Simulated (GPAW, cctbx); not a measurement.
## Bonding in MnBr2 as X-rays see it

Aim: compute the bonding part of the density of MnBr2, find which reflections carry it, and see how it biases an ordinary refinement.

The structure was built from the CdI2 structure type, with a starting volume within about 10 % of a database entry's, and then relaxed; it need not be the stable form. All numbers below are calculated.

## Step 1: Relax the structure

The density hangs on the geometry, so cell and atoms are relaxed first, with the symmetry held. The cutoff is set higher than for the density because stress converges slowly with plane waves.

Settings: GPAW 26.7.0, PBE, 570 eV, 4×4×3 k-points (along the axes of the calculation cell), Fermi–Dirac width 0.05 eV, spin-polarised, BFGS to 0.03 eV/Å.

```text
cell
1.0
     3.961989754    0.000000000    0.000000000
    -1.980994877    3.431183777    0.000000000
     0.000000000    0.000000000    6.348096753
Mn Br
1 2
Direct
0.000000000 0.000000000 0.000000000
0.333333333 0.666666667 0.250000000
0.666666667 0.333333333 0.750000000
```

```console
$ OMP_NUM_THREADS=1 gpaw python run.py > gpaw.log
```

```text
BFGS:    0      -15.133637        0.648100
BFGS:    1      -15.152201        0.574506
BFGS:    2      -15.206248        0.212566
BFGS:    3      -15.207516        0.144985
...
BFGS:   11      -15.235327        0.087507
BFGS:   12      -15.237081        0.061464
BFGS:   13      -15.237654        0.017859
cell  3.8986 3.8986 7.2045  90.00 90.00 120.00
volume 94.834 A^3, largest force 0.016 eV/A, largest stress 0.07 GPa
```

The cell moved far, while the k-mesh and basis were chosen for the start, so the final shape may be somewhat biased.

After 13 steps the volume has changed by +9.9 % and the energy by -0.104 eV; the largest stress left is 0.07 GPa. It took 5.8 min on 1 core of Intel(R) Xeon(R) Processor @ 2.80GHz (Skylake/Cascade Lake) (shared host), peak memory 0.28 GiB.

Relaxed structure: P-3m1 (no. 164), a = 3.8986 Å, b = 3.8986 Å, c = 7.2045 Å, α = 90.00°, β = 90.00°, γ = 120.00°.

```
atom  mult.    x    y       z
 Br1      2  1/3  2/3  0.2087
 Mn1      1    0    0       0
```

## Step 2: Density and charge transfer

X-rays see the whole electron density, so the PAW density is rebuilt with its core regions. Subtracting spherical free atoms from the same code cancels the cores and leaves the deformation density Δρ, the part due to bonding.

Settings: PBE, 450 eV, 6×6×3 k-points (along the axes of the calculation cell), Fermi–Dirac width 0.05 eV, spin-polarised; primitive cell of 3 atoms.

```console
$ OMP_NUM_THREADS=1 gpaw python run.py > gpaw.log
```

```text
|iter:   1|       0s |  -15.138113 | -0.08 |       |  +4.0020|
|iter:   2|       3s |  -15.128579 | -1.98 | -1.10 |  +4.0519|
|iter:   3|       7s |  -15.256879 | -2.16 | -1.13 |  +4.7129|
...
|iter:   8|      23s |  -15.240763c| -6.08 | -3.41 |  +5.0002|
|iter:   9|      27s |  -15.240764c| -6.97 | -4.09c|  +5.0000|
|iter:  10|      29s |  -15.240764c| -7.57c| -4.65c|  +5.0000|
```

```text
grid (40, 40, 72)  electrons 95.000  moved by bonding 0.510 e
deformation density beyond 0.5 A of the nuclei: max 0.225, min -0.060 e/A^3
atom        x       y       z   Voronoi charge  moment
Br1    0.3333  0.6667  0.2087     -0.104       0.09
Br2    0.6667  0.3333  0.7913     -0.104       0.09
Mn3    0.0000  0.0000  0.0000      0.208       4.33
mean inner potential of superposed free atoms 10.764 V
total magnetic moment 5.000 muB
```

Deformation density in a plane through the shortest contact of the Br atom at the origin, in 0.01 e/Å³ (clipped at ±99); x from -1.6 to 4.3 Å, y from 2.4 down to -2.4 Å:

```text
  5   0   0   .   .   8  -2   2   5   0   .   .  -1   0   0   0
  1  -2  -5  -1   6  -3  -3   0   2   2   1   3   3   1   0   0
  0  -2  -2   0   1   0  -2  -1   1   2   5   6   4   1   0   0
  0   0   1   4   6   4   1   0  -1  -1   1   2   0  -1  -1   0
  0   0   2   4   4   3   3   1  -1  -4  -3   1  -4  -4  -1   1
  0   0   0  -1   .  -4   2   4   0  -3   6   .   5  -3   1   5
  0   0   0   .   .   .   3   6   2   3   .   .   .   1   2   7
  0   0   1   3   .  -1   3   4   0  -3   6   .   6  -3   1   4
  0   0   1   1   0   0   1   1  -2  -4  -3   2  -3  -3  -1   2
  0   0   0   0   0   0   0   0  -1  -1   0   2   1  -1  -1   0
  0   0   0   0   0   0   0   0   0   1   4   7   5   2   0  -1
  0   0   0   0   0   0   0   0   0   1   3   2   1   3   2  -1
  0   0   0   0   0   0   0   0   0   0  -1   .   .   2   5   1
```

Atoms in or within 0.15 Å of the plane: Br (0.0, 0.0), Mn (2.7, 0.0) Å. Dots mark points within about 0.45 Å of a nucleus; large values next to them are atomic features.

Br gains most (-0.10 e) and Mn loses most (+0.21 e), as electronegativity suggests. Such charges fall far short of formal ones, since overlapping free atoms already put density on their neighbours. Along the shortest contact from the Br atom at the map's origin, Br–Mn at 2.71 Å, Δρ is +0.04 e/Å³ at the midpoint; the highest value on the line, +0.23, lies at the edge of the range, 0.5 Å from Mn, and is an atomic rather than a bond feature: little piles up between the atoms. Point values carry grid noise of about 0.01 e/Å³. The cell's moment is 5.00 μB; the largest inside an atomic sphere is 4.33 μB. The run needed 10 iterations, 39 s.

## Step 3: From the density to structure factors

The Fourier components of Δρ, added to those of the free atoms, give the static X-ray structure factors; the Mott–Bethe relation turns them into the Fourier components V of the potential that fast electrons feel.

```text
static structure factors of the conventional cell: F in electrons, V (Mott-Bethe) in volts
   h  k  l      d  |F| table  |F| free   |F| DFT   change   |V| free  |V| DFT  change %
   0  0  1  7.2045    40.974    41.002    41.023    0.021     4.896    4.842     -1.1
   0  0  2  3.6023    32.045    32.059    32.102    0.044     2.341    2.313     -1.2
   1  0  0  3.3763     9.357     9.383     9.439    0.056     0.340    0.309     -9.1
   1  0  1  3.0572    36.559    36.627    36.752    0.125     2.685    2.628     -2.1
   1  0 -1  3.0572    62.009    61.993    62.153    0.160     5.703    5.631     -1.3
   1  0  2  2.4634    19.185    19.100    19.092   -0.008     1.830    1.833      0.1
   1  0 -2  2.4634    66.604    66.554    66.740    0.186     5.543    5.488     -1.0
   0  0  3  2.4015    19.697    19.812    19.853    0.041     1.205    1.194     -0.9
   1  0  3  1.9570    66.448    66.363    66.383    0.021     4.883    4.880     -0.1
   1  0 -3  1.9570     3.659     3.564     3.724    0.160     0.523    0.494     -5.6
   1  1  0  1.9493    67.979    67.894    67.921    0.027     4.978    4.973     -0.1
   1  1  1  1.8816    29.722    29.633    29.682    0.049     2.279    2.271     -0.4
   0  0  4  1.8011    41.541    41.453    41.429   -0.024     3.000    3.004      0.1
   1  1  2  1.7144    25.884    25.938    25.798   -0.140     1.400    1.420      1.4
```

The largest X-ray change is +0.19 e on 1 0 -2, 0.3 % of |F|. For electrons V goes as (Z − F)/g², so a change of F counts against Z − F, which is small at low angle and wherever the atoms' terms cancel: |V| of 100 moves by -9.1 % (0.34 to 0.31 V) against +0.6 % in |F|. The last three rows still change by up to 0.14 e; the table stops while the angles are still low. The tabulated Hartree–Fock atoms differ from the free DFT atoms by up to 0.12 e, so the choice of reference atom matters too.

## Step 4: Which functional?

The same geometry is run with other functionals, to see whether the bonding signal is larger than the spread between approximations. Free atoms are LDA for LDA and PBE otherwise; meta-GGAs and hybrids keep PBE cores. Any other changed setting is in the row's label.

```
   run  ΔF 1 0 -2 (e)  ΔF 1 0 -1 (e)  ΔF 1 0 -3 (e)  q(Br) (e)  moved (e)     time
   PBE         +0.186         +0.160         +0.160     -0.104      0.510     39 s
   LDA         +0.167         +0.134         +0.152     -0.091      0.464     33 s
r2SCAN         +0.220         +0.173         +0.197     -0.141      0.595  2.5 min
```

At the base's settings ΔF(1 0 -2) spans +0.167 to +0.220 e, a spread of 28 % of the PBE value; over the three listed reflections the spread is at most 28 %, so the sign holds and the size hangs on the functional. HSE06 3×3×2 gave no result (timeout). Times are from shared hosts.

## Step 5: What a spherical-atom refinement makes of it

Routine crystallography fits spherical atoms. To see the bias, intensities are simulated from tabulated atoms plus the DFT change ΔF, so that bonding alone can misfit (3202 reflections of the full sphere, merged to the counts below, to 0.5 Å, 1.5 % proportional noise plus counting noise, assumed isotropic U as listed, Δρ smeared by the mean U) and refined with cctbx over different ranges.

| range | data | R1 | GooF | U Br1 (true 0.0077) | U Mn1 (true 0.0087) | largest shift (Å) | Δρ max, min (e/Å³) |
| --- | --- | --- | --- | --- | --- | --- | --- |
| all data | 348 | 0.0040 | 1.02 | 0.0077 | 0.0087 | 0.0000 | 0.19, -0.19 |
| low resolution, d > 0.84 | 85 | 0.0037 | 1.19 | 0.0078 | 0.0087 | 0.0001 | 0.10, -0.14 |
| high order, d < 0.75 | 232 | 0.0044 | 0.95 | 0.0077 | 0.0087 | 0.0001 | 0.13, -0.13 |
| occupancies free, d > 0.7 | 142 | 0.0037 | 1.10 | 0.0077 | 0.0089 | 0.0001 | 0.11, -0.14 |

With all data GooF is 1.02, so at this noise the bonding hardly shows; the top residual peak lies 0.30 Å from Mn and 2.55 Å from Br, on the atom. No U is off by more than 3 s.u. at low resolution. With Br1 held at 1 and the scale free, the other occupancies refine to Mn1 1.005(0.001), on sites that are all full: they absorb part of the misfit, and only ratios to the fixed site mean anything.

## Step 6: Answer

Bonding moves 0.51 e in the primitive cell of MnBr2 and changes the structure factors of the conventional cell in the table above by at most 0.19 e (1 0 -2, 0.3 %), and among reflections above 2 % of the strongest by up to 4.5 % (1 0 -3). The shortest bond, Br–Mn, has Δρ = +0.04 e/Å³ at its midpoint. At the base's settings ΔF(1 0 -2) spans +0.167 to +0.220 e, a spread of 28 % of the PBE value; over the three listed reflections the spread is at most 28 %, so the sign holds and the size hangs on the functional. With all data GooF is 1.02, so at this noise the bonding hardly shows. Limits: static density, frozen cores, no spin–orbit coupling; a ferromagnetic start is the only order tried, and the real ground state may be antiferromagnetic or insulating; no Hubbard U on Mn.

[Outputs are excerpts: Python notices, other lines and further rows are left out; steps that failed or that the build refused (PBEsol, TPSS) are not shown.]

[Logs are printed without paths, hosts, clocks, repeated set-up lines and the standing remarks that a program may print on its own settings, such as how far it seeks lower states.]
